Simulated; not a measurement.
Records of electronic-structure calculations.

## λ, α²F and ρ(T) of Cu-Ni-Ni-Cu stack of (111) layers

The cell holds 4 atoms: 2 Cu and 2 Ni. Cell: a = 2.447 Å, b = 2.447 Å, c = 35.994 Å, α = 90.0°, β = 90.0°, γ = 120.0°. Vacuum lies along c.

```
method                                          : DFT PBEsol, scalar-relativistic, plane waves, PAW; PAW set soft_1
program                                         : unnamed code
settings of one run                             : cutoff 420 eV, 12×12×1 k-mesh, Gaussian occupations, smearing width 0.15 eV, collinear spin, 18×18×1 scattering mesh, 3×3×1 q-mesh, PAW set soft 1, starting moments 0 0.47 0.47 0 μB
cost                                            : 7 runs, 69 min in all on 4 threads of Arm Neoverse V1, shared host (the runs of this entry)
notes                                           : In doubt: the program doubts the meshes or the phonons of the coupling sums (in some of the runs), which bears on λ, Tc and transport values. The run is spin-polarised, with a total moment of 0.80 μB a cell (absolute 0.96). Values taken over the cell’s volume include its vacuum. The program’s warnings: eigensolver not converged, symmetry narrowed by fft grid and unstable at wavevector. The resistivity is not converged: the component that moves most changes by 12 % between the two finest meshes at 300 K. The structure is a hand-built model. In the run quoted no mode is imaginary at the wavevectors of the 3×3×1 mesh; [rest of the remark cut]
run                                             : PBEsol, q 3×3×1, k 12×12×1, scattering 18×18×1
coupling constant λ                             : spin up: 0.0782; spin down: 0.497
log mean phonon energy ħω_log                   : spin up: 19.5 meV; spin down: 20.4 meV
states at the Fermi level                       : spin up: 0.853 states/eV/spin/cell; spin down: 5.9 states/eV/spin/cell
sheet resistance at 300 K                       : 32.6 Ω per square
change between its two finest scattering meshes : λ 36 %, resistivity at 300 K 12 %
time of that run                                : 40 min
```

On the last rung that gave a resistivity at the base settings (q 3×3×1, k 12×12×1, scattering 18×18×1), Cu-Ni-Ni-Cu stack of (111) layers has λ = 0.44 and a phonon-limited sheet resistance of 32.6 Ω per square at 300 K. The coupling is moderate (λ = 0.44), so phonons raise the electrons' mass at the Fermi surface by about 44 % in the mean of the spin channels, weighted by their densities of states, if this value holds on finer meshes.

[Logs are printed without paths, hosts, clocks, repeated set-up lines and the standing remarks that a program may print on its own settings, such as how far it seeks lower states.]

[Hosts, paths, dates, database ids (printed as entryN), source tags and the programs' standing remarks are cut or masked in the printed files.]
